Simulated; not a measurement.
# Cd/MgO/TaN: the effect of an inserted layer, part 5 of 8

Aim: how does a layer inserted at one face change the conductance of Cd/MgO/TaN? The lower electrode is Cd hcp(0001), the upper one TaN rock salt(111); the barrier is MgO rock salt(111) (O and O faces). In the first transport cell, after relaxation, the nearest pair of electrode and barrier is Cd–O at 2.04 Å, along the normal, at the lower face and N–O at 3.13 Å, at a slant, too long for a bond, at the upper one. A gap without bonds adds to the barrier. Added layers are forced onto the same net, whatever their own spacing. All share a net of side 3.03 Å, which strains the lower electrode by +0.0 %, the upper one by -3.0 % and the barrier by +0.8 %, against typed lattice constants near PBE's. The first steps treat the bulk electrodes alone.

PBE DFT, plane waves, PAW files (the session's first sound run).

So far, transmission at the Fermi level (a spin, zone mean): step 5 (T(E) of the junction, inserted clean, atomic planes in the …) 0.0932. Also channels of the lower lead: step 5 0.632.

## 6. Conductance on a fine mesh, inserted clean, atomic planes in the barrier 7

Level of this step: PBE DFT, plane waves, PAW files; ballistic transmission by layer matching between semi-infinite leads.

The conductance needs T(E) within ten thermal energies of the Fermi level, on steps under 1.5 kT, and a finer mesh (30×30), since the current can rest on few wavevectors.

input.yaml

```yaml
crystal:
  lattice:
    - [3.03, 0.0, 0.0]
    - [-1.515, 2.6240569735, 0.0]
    - [0.0, 0.0, 73.0447611123]
  atoms:
    - { symbol: Cd, position: [0.0, 0.0, 0.0958316503] }
    - { symbol: Cd, position: [0.33333333, 0.66666667, 0.1360977869] }
    - { symbol: Cd, position: [0.0, 0.0, 0.1763639235] }
    - { symbol: Cd, position: [0.33333333, 0.66666667, 0.2166300601] }
    - { symbol: Cd, position: [0.0, 0.0, 0.2568961967] }
    - { symbol: Cd, position: [0.33333333, 0.66666667, 0.2971623334] }
    - { symbol: Cd, position: [0.0, 0.0, 0.33742847] }
    - { symbol: Cd, position: [0.33333333, 0.66666667, 0.3776946066] }
    - { symbol: Cd, position: [0.0, 0.0, 0.4179607432] }
    - { symbol: Cd, position: [0.33333333, 0.66666667, 0.4582268798] }
    - { symbol: Cd, position: [0.0, 0.0, 0.4943501099] }
    - { symbol: O, position: [0.0, 0.0, 0.5223278544] }
    - { symbol: Mg, position: [0.33333333, 0.66666667, 0.5365231493] }
    - { symbol: O, position: [0.66666667, 0.33333333, 0.5541232615] }
    - { symbol: Mg, position: [0.0, 0.0, 0.5706940083] }
    - { symbol: O, position: [0.33333333, 0.66666667, 0.5869639567] }
    - { symbol: Mg, position: [0.66666667, 0.33333333, 0.6053619711] }
    - { symbol: O, position: [0.0, 0.0, 0.6183679585] }
    - { symbol: "N", position: [0.33333333, 0.66666667, 0.6538844878] }
    - { symbol: Ta, position: [0.66666667, 0.33333333, 0.6667038106] }
    - { symbol: "N", position: [0.0, 0.0, 0.6849703136] }
    - { symbol: Ta, position: [0.33333333, 0.66666667, 0.7032368166] }
    - { symbol: "N", position: [0.66666667, 0.33333333, 0.7215033196] }
    - { symbol: Ta, position: [0.0, 0.0, 0.7397698226] }
    - { symbol: "N", position: [0.33333333, 0.66666667, 0.7580363257] }
    - { symbol: Ta, position: [0.66666667, 0.33333333, 0.7763028287] }
    - { symbol: "N", position: [0.0, 0.0, 0.7945693317] }
    - { symbol: Ta, position: [0.33333333, 0.66666667, 0.8128358347] }
    - { symbol: "N", position: [0.66666667, 0.33333333, 0.8311023377] }
    - { symbol: Ta, position: [0.0, 0.0, 0.8493688407] }
    - { symbol: "N", position: [0.33333333, 0.66666667, 0.8676353437] }
    - { symbol: Ta, position: [0.66666667, 0.33333333, 0.8859018467] }
    - { symbol: "N", position: [0.0, 0.0, 0.9041683497] }
kpoints:
  mp_grid: { grid: [12, 12, 1] }
scf:
  occupations: { method: fermi_dirac, width: 0.1 }
  max_iter: 150
hamiltonian:
  xc: pbe
output:
  transmission:
    kmesh: [30, 30]
    e_range: [-0.26, 0.27]
    de: 0.0375
    leads: [[4, 6], [25, 27]]
```

The run is started by

```sh
$ dft run input.yaml --threads 4 --pin off --max-ram 10240MiB --backend cpu --events-out ev --progress --plain --runs-dir out
```

Numbers of over 12 decimals in the logs are rounded to 6 here.

What it wrote:

```text
[...]
Crystal: 33 atoms, lattice volume = 580.771 Å³
Basis set: ecut = 420 eV, 11225 PW (Γ)
Bands: 243, of which v1, the nominal top of the filled ones, is band 203 counted from 1 (202 counted from 0)
Symmetry: 6 space group operations
[...]
k-points: 19 of 144 (time reversal used)
[...]
SCF iter   1: F=—  HF=-171456.419830 eV  |F-HF|=—  |Δ(HF+E_count)|=         —  Δρ=2.45e-2  dr2=1.21e3  ethr=1.77e-3  ⟨swp⟩=7.1  Hψ=18433  notcnv=0  defer=111
[...]
SCF iter  20: F=-171453.486755 eV  HF=-171453.486755 eV  |F-HF|=4.75e-8  |Δ(HF+E_count)|=   1.80e-8  Δρ=2.25e-6  dr2=5.59e-8  ethr=2.47e-11  ⟨swp⟩=11.8  Hψ=20498  notcnv=0
SCF 1 converged in 20 iterations: F = -171453.486755 eV  dr2 = 5.59e-8
[...]
transmission: 570 of 5642 steps passed
transmission: 1136 of 5642 steps passed
[...]
transmission: 5642 of 5642 steps passed
SCF converged after 20 iterations
Free energy (F): -171453.486755 eV
[...]
Internal energy: -171453.030696 eV  (E = F + TS)
E sigma→0 (E₀):  -171453.258725 eV
Entropy (-TS):   -0.456059 eV (-13.820 meV/atom)
Fermi energy:    11.238137 eV
[...]
--- Band table (eV; the first three rows and the last of 19) ---
  k-point 0: bands = [... 199 lower, 10.5600, 10.8016, 10.8016, 10.9292, 10.9292, 10.9796, 11.0769, 11.0769, ... 36 higher]
  k-point 1: bands = [... 199 lower, 10.6281, 10.6721, 10.7455, 10.7594, 10.9553, 11.0389, 11.1188, 11.1636, ... 36 higher]
  k-point 2: bands = [... 199 lower, 10.6462, 10.6940, 10.9093, 10.9369, 10.9371, 10.9862, 11.0139, 11.2718, ... 36 higher]
  k-point 18: bands = [... 199 lower, 11.7799, 11.8179, 11.8721, 11.9203, 12.1162, 12.1213, 12.1897, 12.1912, ... 36 higher]
--- Transmission ---
  basis      : 73 plane waves across, 62 finite elements along
  points     : 91, standing for a mesh of 30 x 30
  filling    : by the input's occupations and mesh, since the crystals that have channels conduct as metals do. If one of these is a semiconductor, that mesh has misplaced its level
[...]
filled         : 109.1 meV over the level at which it is neutral
    channels       : 6.211111e-1 a spin
    conductance    : 6.0732e14 S/m² at 300 K; may be off by some 0.0 % by where its bands' edges are placed, 7.9 % from the k-mesh, 1.2 % from the distance to neutral
    slowest decay  : 0.0336 /Å at (0.3000, 0.1667)
[...]
filled         : 5.3 meV under the level at which it is neutral
    channels       : 1.680000e0 a spin
[...]
slowest decay  : 0.0335 /Å at (0.3333, 0.3333)
  junction   : crystal 0 to crystal 1, 20.24 to 56.55 Å
    transmission   : 6.487849e-2 a spin
    conductance    : 5.5968e13 S/m² at 300 K (5.6488e13 on every other point, 5.5873e13 on every other energy)
    error estimate : 0.2 % from the energy spacing and 0.0 % from band edges of the leads and from resonances (wavevectors taken as independent; lower de), 4.7 % from the k-mesh, 189.4 % from the steps of its leads' Hamiltonians or their offsets (lay more layers), 49.9 % from the distance to neutral
    resistance     : 1.6737e-2 Ω µm² beyond half of each lead's own
```

Run time: 5.5 min. Hardware: 4 threads of Arm Neoverse V1, shared host; peak memory 3.8 GiB; 21 min of CPU time.

This step gave:

```yaml
transmission_at_the_fermi_level_a_spin_zone_mean: 0.06488
channels_of_the_lower_lead: 0.6211
channels_of_the_upper_lead: 1.68
ballistic_conductance_of_the_lower_lead: 6.07e14 S/m²
ballistic_conductance_of_the_upper_lead: 1.63e15 S/m²
junction_conductance: 5.60e13 S/m²
error_estimates_by_source_in_the_log_s_order: 0.2, 0, 4.7, 189.4, 49.9 %
resistance_area_product_beyond_the_leads: 0.01674 Ω um²
```

One spin. Table of transmission, zone mean by energy, zero at the Fermi level:

```
energy (eV)  transmission, zone mean
     -0.260                   0.0147
     -0.223                   0.0155
     -0.185                  0.00933
     -0.147                   0.0142
     -0.110                   0.0260
     -0.072                   0.0439
     -0.035                   0.0550
      0.003                   0.0649
      0.040                   0.0667
      0.077                   0.0347
      0.115                   0.0109
      0.152                  0.00459
      0.190                  0.00254
      0.228                  0.00166
      0.265                  0.00118
```

One spin. Table of open channels, zone mean by energy, zero at the Fermi level:

```
energy (eV)  lower lead  upper lead
     -0.260       0.628        1.76
     -0.223       0.628        1.71
     -0.185       0.628        1.65
     -0.147       0.621        1.63
     -0.110       0.621        1.63
     -0.072       0.594        1.61
     -0.035       0.608        1.63
      0.003       0.621        1.68
      0.040       0.652        1.68
      0.077       0.626        1.72
      0.115       0.626        1.71
      0.152       0.679        1.71
      0.190       0.692        1.74
      0.228       0.732        1.77
      0.265       0.799        1.74
```

Transmission over k1 and k2. At 0.0025 eV from the Fermi level; zeros and values more than six decades under the largest are shown at that floor.

log10 of the mean of each cell; the least values stand at a floor. Values, 12 rows by 16 columns:
```
-3.8 -5.1 -5.0 -5.5 -6.1 -5.7 -5.0 -6.1 -3.8 -4.0 -6.1 -4.0 -3.7 -3.8 -4.9 -4.1
-4.5 -5.8 -6.1 -3.5 -2.8 -2.7 -2.8 -3.3 -6.1 -5.5 -4.6 -4.0 -4.0 -4.4 -4.1 -4.1
-3.9 -6.1 -3.2 -2.0 -1.3 -0.7 -0.6 -0.9 -1.8 -2.5 -4.0 -4.1 -3.7 -4.0 -4.0 -3.7
-4.1 -6.1 -2.8 -1.3 -0.4 -0.3 -0.5 -0.4 -0.3 -0.7 -1.6 -3.4 -4.3 -3.9 -4.5 -4.1
-4.8 -5.8 -2.9 -1.0 -0.4 -0.6 -1.0 -1.1 -0.9 -0.6 -0.5 -1.2 -2.8 -5.0 -5.2 -4.4
-3.5 -5.1 -3.7 -1.8 -0.5 -0.4 -1.1 -1.0 -0.9 -1.1 -0.5 -0.4 -1.8 -3.1 -6.1 -3.7
-3.5 -4.6 -5.6 -2.9 -1.2 -0.4 -0.6 -1.1 -1.0 -1.3 -0.8 -0.4 -0.7 -2.3 -6.1 -5.6
-4.6 -6.1 -4.6 -5.0 -2.8 -1.1 -0.5 -0.4 -0.7 -0.9 -0.6 -0.4 -0.5 -2.0 -6.1 -5.0
-3.7 -4.0 -4.0 -3.8 -4.2 -3.6 -2.0 -0.9 -0.4 -0.5 -0.4 -0.4 -1.0 -2.1 -6.1 -6.1
-3.7 -3.8 -4.3 -4.0 -3.7 -4.2 -4.3 -2.9 -2.1 -1.4 -1.0 -1.5 -2.1 -2.8 -6.1 -5.1
-5.3 -4.6 -4.1 -4.0 -4.0 -5.9 -5.1 -6.1 -6.1 -6.1 -6.1 -6.1 -6.1 -6.1 -6.1 -5.3
-3.4 -4.6 -4.3 -3.7 -3.7 -4.2 -4.9 -3.5 -3.5 -4.7 -4.6 -4.2 -4.0 -4.3 -5.2 -3.7
```
Columns: k1 (b1) from -0.5 to 0.467; rows upwards: k2 (b2) from -0.5 to 0.467.

G = 5.6e13 S/m² (1/G = 0.0179 Ω µm²). The largest error estimate is 189 %, from the leads' potential steps. In the worse lead the potential repeats within 64 meV, which the program flags as too much for a lead, so G carries that doubt. By hand, Landauer's formula with T at one energy: G = (e²/h) ΣT / A = 3.874e-5 S × 0.130 / 7.951 Å² = 6.3e13 S/m², with T summed over both spins. The printed value averages T over the Fermi window and is 0.89 times this.

## 7. Relaxing the interfaces, 16 atoms, inserted 1 monolayer of Ag at the left face

This step: PBE DFT, plane waves, PAW files.

System of this step: Cd/1 monolayer of Ag/MgO/TaN. The cell holds 16 atoms: 4 Cd, 1 Ag, 4 O, 3 Mg, 2 N and 2 Ta. Its edges and angles: a = 3.030 Å, b = 3.030 Å, c = 41.401 Å, α = 90.0°, β = 90.0°, γ = 120.0°. Vacuum lies along c.

The new interface needs a relaxation of its own, since bond lengths at the faces set the dipole and the overlap. A short slab in vacuum serves: only the barrier and the layers next to it are taken over, and later cells can add or drop layers in the barrier's middle. The dipole correction removes the field that unlike faces would set up across the vacuum.

input.yaml

```yaml
crystal:
  lattice:
    - [3.03, 0.0, 0.0]
    - [-1.515, 2.6240569735, 0.0]
    - [0.0, 0.0, 41.4012311117]
  atoms:
    - { symbol: Cd, position: [0.33333333, 0.66666667, 0.1932309689] }
    - { symbol: Cd, position: [0.0, 0.0, 0.2620695015] }
    - { symbol: Cd, position: [0.33333333, 0.66666667, 0.3309080342] }
    - { symbol: Cd, position: [0.0, 0.0, 0.3997465668] }
    - { symbol: Ag, position: [0.33333333, 0.66666667, 0.4568197672] }
    - { symbol: O, position: [0.33333333, 0.66666667, 0.5089921288] }
    - { symbol: Mg, position: [0.66666667, 0.33333333, 0.5384546156] }
    - { symbol: O, position: [0.0, 0.0, 0.5679171023] }
    - { symbol: Mg, position: [0.33333333, 0.66666667, 0.5973795891] }
    - { symbol: O, position: [0.66666667, 0.33333333, 0.6268420759] }
    - { symbol: Mg, position: [0.0, 0.0, 0.6563045626] }
    - { symbol: O, position: [0.33333333, 0.66666667, 0.6857670494] }
    - { symbol: "N", position: [0.66666667, 0.33333333, 0.7123363076] }
    - { symbol: Ta, position: [0.0, 0.0, 0.7438138821] }
    - { symbol: "N", position: [0.33333333, 0.66666667, 0.7752914566] }
    - { symbol: Ta, position: [0.66666667, 0.33333333, 0.8067690311] }
kpoints:
  mp_grid: { grid: [8, 8, 1] }
scf:
  occupations: { method: fermi_dirac, width: 0.1 }
  max_iter: 150
hamiltonian:
  xc: pbe
efield:
  axis: 3
  dipole_correction: true
relax:
  f_tol: 0.04
  max_steps: 60
output:
  forces: true
```

What it wrote:

```text
[...]
Crystal: 16 atoms, lattice volume = 329.177 Å³
Basis set: ecut = 420 eV, 6367 PW (Γ), exchange–correlation on 48×48×576 points (8 copies of the dense FFT grid, shifted against one another)
Bands: 114, of which v1, the nominal top of the filled ones, is band 95 counted from 1 (94 counted from 0)
Symmetry: 6 space group operations
[...]
k-points: 10 of 64 (time reversal used)
[...]
SCF iter   1: F=—  HF=-69284.782160 eV  |F-HF|=—  |Δ(HF+E_count)|=         —  Δρ=9.24e-3  dr2=4.84e0  ethr=1.77e-3  p=-0.067 e·Å  D=-3.70e-2 V/Å  ΔV_dip=1.53 eV  dr2_dipole=3.56e0  V_vac-E_F(+/−)=5.27/3.74 eV  ⟨swp⟩=7.7  Hψ=4628  notcnv=0  defer=22
[...]
SCF iter   9: F=-69284.645200 eV  HF=-69284.645221 eV  |F-HF|=2.09e-5  |Δ(HF+E_count)|=   3.58e-6  Δρ=7.82e-5  dr2=2.74e-5  ethr=2.12e-8  p=-0.057 e·Å  D=-3.12e-2 V/Å  ΔV_dip=1.29 eV  dr2_dipole=1.70e-6  V_vac-E_F(+/−)=4.99/3.70 eV  ⟨swp⟩=3.0  Hψ=3938  notcnv=0
[...]
SCF 1 converged in 9 iterations: F = -69284.645200 eV  dr2 = 2.74e-5
[...]
relax step   1: F+E_penalty+E_count = -69284.64519969 eV  Δ(F+E_penalty+E_count) = +0.000e0 eV  max|allowed force component| = 6.516e0 eV/Å  Δτ_max = 0.0000 Å  (9 SCF iters, dr2 threshold 4.00e-5 eV, accepted)
[...]
SCF iter   1: F=—  HF=-69286.791905 eV  |F-HF|=—  |Δ(HF+E_count)|=         —  Δρ=2.63e-2  dr2=4.26e1  ethr=3.10e-3  p=-0.057 e·Å  D=-3.12e-2 V/Å  ΔV_dip=1.29 eV  dr2_dipole=2.17e1  V_vac-E_F(+/−)=5.27/3.98 eV  ⟨swp⟩=3.9  Hψ=2332  notcnv=0  defer=53
[...]
SCF iter  10: F=-69286.281503 eV  HF=-69286.281539 eV  |F-HF|=3.57e-5  |Δ(HF+E_count)|=   4.73e-5  Δρ=4.35e-5  dr2=3.63e-5  ethr=5.29e-8  p=-0.060 e·Å  D=-3.28e-2 V/Å  ΔV_dip=1.36 eV  dr2_dipole=2.11e-6  V_vac-E_F(+/−)=5.06/3.70 eV  ⟨swp⟩=3.9  Hψ=3892  notcnv=0
[...]
SCF 2 converged in 10 iterations: F = -69286.281503 eV  dr2 = 3.63e-5
relax step   2: F+E_penalty+E_count = -69286.28150290 eV  Δ(F+E_penalty+E_count) = -1.636e0 eV  max|allowed force component| = 4.252e0 eV/Å  Δτ_max = 0.1948 Å  (10 SCF iters, dr2 threshold 1.00e-4 eV, accepted)
SCF iter   1: F=—  HF=-69287.646574 eV  |F-HF|=—  |Δ(HF+E_count)|=         —  Δρ=2.37e-2  dr2=2.08e1  ethr=3.10e-3  p=-0.060 e·Å  D=-3.28e-2 V/Å  ΔV_dip=1.36 eV  dr2_dipole=1.02e1  V_vac-E_F(+/−)=5.27/3.92 eV  ⟨swp⟩=4.4  Hψ=2483  notcnv=0  defer=54
[...]
SCF iter  10: F=-69287.256729 eV  HF=-69287.256780 eV  |F-HF|=5.11e-5  |Δ(HF+E_count)|=   6.39e-6  Δρ=5.57e-5  dr2=4.31e-5  ethr=5.29e-8  p=-0.061 e·Å  D=-3.38e-2 V/Å  ΔV_dip=1.40 eV  dr2_dipole=1.01e-5  V_vac-E_F(+/−)=5.10/3.70 eV  ⟨swp⟩=3.0  Hψ=3463  notcnv=0
[...]
SCF 3 converged in 10 iterations: F = -69287.256729 eV  dr2 = 4.31e-5
relax step   3: F+E_penalty+E_count = -69287.25672882 eV  Δ(F+E_penalty+E_count) = -9.752e-1 eV  max|allowed force component| = 1.091e0 eV/Å  Δτ_max = 0.1949 Å  (10 SCF iters, dr2 threshold 1.00e-4 eV, accepted)
[...]
relax step   4: F+E_penalty+E_count = -69287.62987547 eV  Δ(F+E_penalty+E_count) = -3.731e-1 eV  max|allowed force component| = 6.981e-1 eV/Å  Δτ_max = 0.1949 Å  (9 SCF iters, dr2 threshold 7.85e-5 eV, accepted)
[...]
relax step   5: F+E_penalty+E_count = -69287.78836977 eV  Δ(F+E_penalty+E_count) = -1.585e-1 eV  max|allowed force component| = 4.643e-1 eV/Å  Δτ_max = 0.1939 Å  (10 SCF iters, dr2 threshold 3.21e-5 eV, accepted)
[...]
relax step   6: F+E_penalty+E_count = -69287.84678434 eV  Δ(F+E_penalty+E_count) = -5.841e-2 eV  max|allowed force component| = 1.799e-1 eV/Å  Δτ_max = 0.1433 Å  (8 SCF iters, dr2 threshold 8.82e-5 eV, accepted)
[...]
relax step   7: F+E_penalty+E_count = -69287.86083065 eV  Δ(F+E_penalty+E_count) = -1.405e-2 eV  max|allowed force component| = 6.257e-1 eV/Å  Δτ_max = 0.1599 Å  (10 SCF iters, dr2 threshold 4.85e-6 eV, accepted)
[...]
relax step   8: F+E_penalty+E_count = -69287.85857798 eV  Δ(F+E_penalty+E_count) = +2.253e-3 eV  max|allowed force component| = 5.666e-1 eV/Å  Δτ_max = 0.0882 Å  (7 SCF iters, dr2 threshold 5.88e-5 eV, rejected (line search))
SCF iter   1: F=—  HF=-69287.878510 eV  |F-HF|=—  |Δ(HF+E_count)|=         —  Δρ=2.83e-3  dr2=1.14e-1  ethr=4.95e-4  p=-0.055 e·Å  D=-3.02e-2 V/Å  ΔV_dip=1.25 eV  dr2_dipole=8.80e-4  V_vac-E_F(+/−)=5.03/3.77 eV  ⟨swp⟩=3.8  Hψ=2248  notcnv=0  defer=64
[...]
SCF iter  11: F=-69287.871861 eV  HF=-69287.871861 eV  |F-HF|=1.04e-8  |Δ(HF+E_count)|=   1.66e-8  Δρ=2.84e-6  dr2=3.98e-8  ethr=5.29e-11  p=-0.055 e·Å  D=-3.00e-2 V/Å  ΔV_dip=1.24 eV  dr2_dipole=3.03e-9  V_vac-E_F(+/−)=5.02/3.77 eV  ⟨swp⟩=4.7  Hψ=3426  notcnv=0
[...]
SCF 9 converged in 11 iterations: F = -69287.871861 eV  dr2 = 3.98e-8
relax step   9: F+E_penalty+E_count = -69287.87186094 eV  Δ(F+E_penalty+E_count) = -1.103e-2 eV  max|allowed force component| = 3.323e-2 eV/Å  Δτ_max = 0.0396 Å  (11 SCF iters, accepted)
SCF converged after 11 iterations
Free energy (F): -69287.871861 eV
[...]
Internal energy: -69287.584384 eV  (E = F + TS)
E sigma→0 (E₀):  -69287.728123 eV
Entropy (-TS):   -0.287477 eV (-17.967 meV/atom)
Fermi energy:    7.183811 eV
Dipole field:    D = -0.030087 V/Å  (p = -0.054733 e·Å, saw-weighted, corrected)
Work function:   Φ+ = 5.0170 eV   Φ− = 3.7723 eV
[...]
--- Forces (eV/Å), atoms counted from 1 ---
  atom   1  Cd     0.00000000    -0.00000000     0.00628757
  atom   2  Cd     0.00000000     0.00000000    -0.00614616
  atom   3  Cd     0.00000000    -0.00000000    -0.00585733
  atom   4  Cd     0.00000000     0.00000000     0.00501773
  atom   5  Ag    -0.00000000     0.00000000    -0.01598091
  atom   6  O     -0.00000000    -0.00000000     0.02634768
  atom   7  Mg     0.00000000     0.00000000     0.00989216
  atom   8  O     -0.00000000    -0.00000000    -0.02871850
  atom   9  Mg     0.00000000    -0.00000000     0.03323185
  atom  10  O      0.00000000     0.00000000    -0.00147914
  atom  11  Mg     0.00000000    -0.00000000    -0.00328300
  atom  12  O      0.00000000     0.00000000    -0.02184835
  atom  13  N      0.00000000     0.00000000    -0.01351968
  atom  14  Ta     0.00000000     0.00000000     0.01110693
  atom  15  N      0.00000000    -0.00000000     0.00243540
  atom  16  Ta     0.00000000     0.00000000     0.00248701
  max |Σ_I F_I| component: 2.67e-5 eV/Å
--- Relaxed structure (9 steps of the walk, 8 accepted, 0 SCFs on fresh bases) ---
  F+E_penalty+E_count = -69287.87186094 eV   max|allowed force component| = 3.323e-2 eV/Å
  atoms:
    - { symbol: Cd, position: [0.333333, 0.666667, 0.200600] }
    - { symbol: Cd, position: [2.1716239938097136e-17, -4.8572257327350605e-17, 0.268761] }
    - { symbol: Cd, position: [0.333333, 0.666667, 0.332480] }
    - { symbol: Cd, position: [6.173515835668308e-18, -4.857225732735057e-17, 0.396193] }
    - { symbol: Ag, position: [0.333333, 0.666667, 0.452326] }
    - { symbol: O, position: [0.333333, 0.666667, 0.501870] }
    - { symbol: Mg, position: [0.666667, 0.333333, 0.526348] }
    - { symbol: O, position: [-3.516669181757232e-18, -4.857225732735067e-17, 0.557975] }
    - { symbol: Mg, position: [0.333333, 0.666667, 0.586886] }
    - { symbol: O, position: [0.666667, 0.333333, 0.615773] }
    - { symbol: Mg, position: [-9.74305753245347e-19, -4.857225732734907e-17, 0.648039] }
    - { symbol: O, position: [0.333333, 0.666667, 0.671062] }
    - { symbol: N, position: [0.666667, 0.333333, 0.734275] }
    - { symbol: Ta, position: [3.137646058467247e-17, -4.857225732735052e-17, 0.756874] }
    - { symbol: N, position: [0.333333, 0.666667, 0.790689] }
    - { symbol: Ta, position: [0.666667, 0.333333, 0.822492] }
```

The job ended after 91 s (4 threads; peak memory 1.1 GiB; 5.9 min of CPU time).

The steps of the relaxation:

```
step  energy less that of the first step (eV)  largest force component (eV/Å)
   1                                   0.0000                          6.5160
   2                                  -1.6363                          4.2516
   3                                  -2.6115                          1.0912
   4                                  -2.9847                          0.6981
   5                                  -3.1432                          0.4643
   6                                  -3.2016                          0.1799
   7                                  -3.2156                          0.6257
   8                                  -3.2134                          0.5666
   9                                  -3.2267                          0.0332
```

Relaxation step 8 was tried and not accepted.

The run keeps the 6 symmetry operations that it works with, so distortions that break them were not tested.

The atoms that moved most (Å):

```
atom     dx     dy      dz  length
 N13  0.000  0.000   0.908   0.908
Ta16  0.000  0.000   0.651   0.651
 N15  0.000  0.000   0.637   0.637
 O12  0.000  0.000  -0.609   0.609
Ta14  0.000  0.000   0.541   0.541
 Mg7  0.000  0.000  -0.501   0.501
 O10  0.000  0.000  -0.458   0.458
 Mg9  0.000  0.000  -0.434   0.434
```

Numbers from this step:

```yaml
free_energy: -69287.8719 eV
fermi_energy: 7.184 eV
```

The largest force component on a free atom ends at 0.033 eV/Å. At one or more of this run's solves the program warned of density in the dipole ramp over its bound, where dipole, forces and levels can be off.

[end of part 5 of 8]

[Logs are printed without paths, hosts, clocks, repeated set-up lines and the standing remarks that a program may print on its own settings, such as how far it seeks lower states.]

[Hosts, paths, dates, database ids (printed as entryN), source tags and the programs' standing remarks are cut or masked in the printed files.]
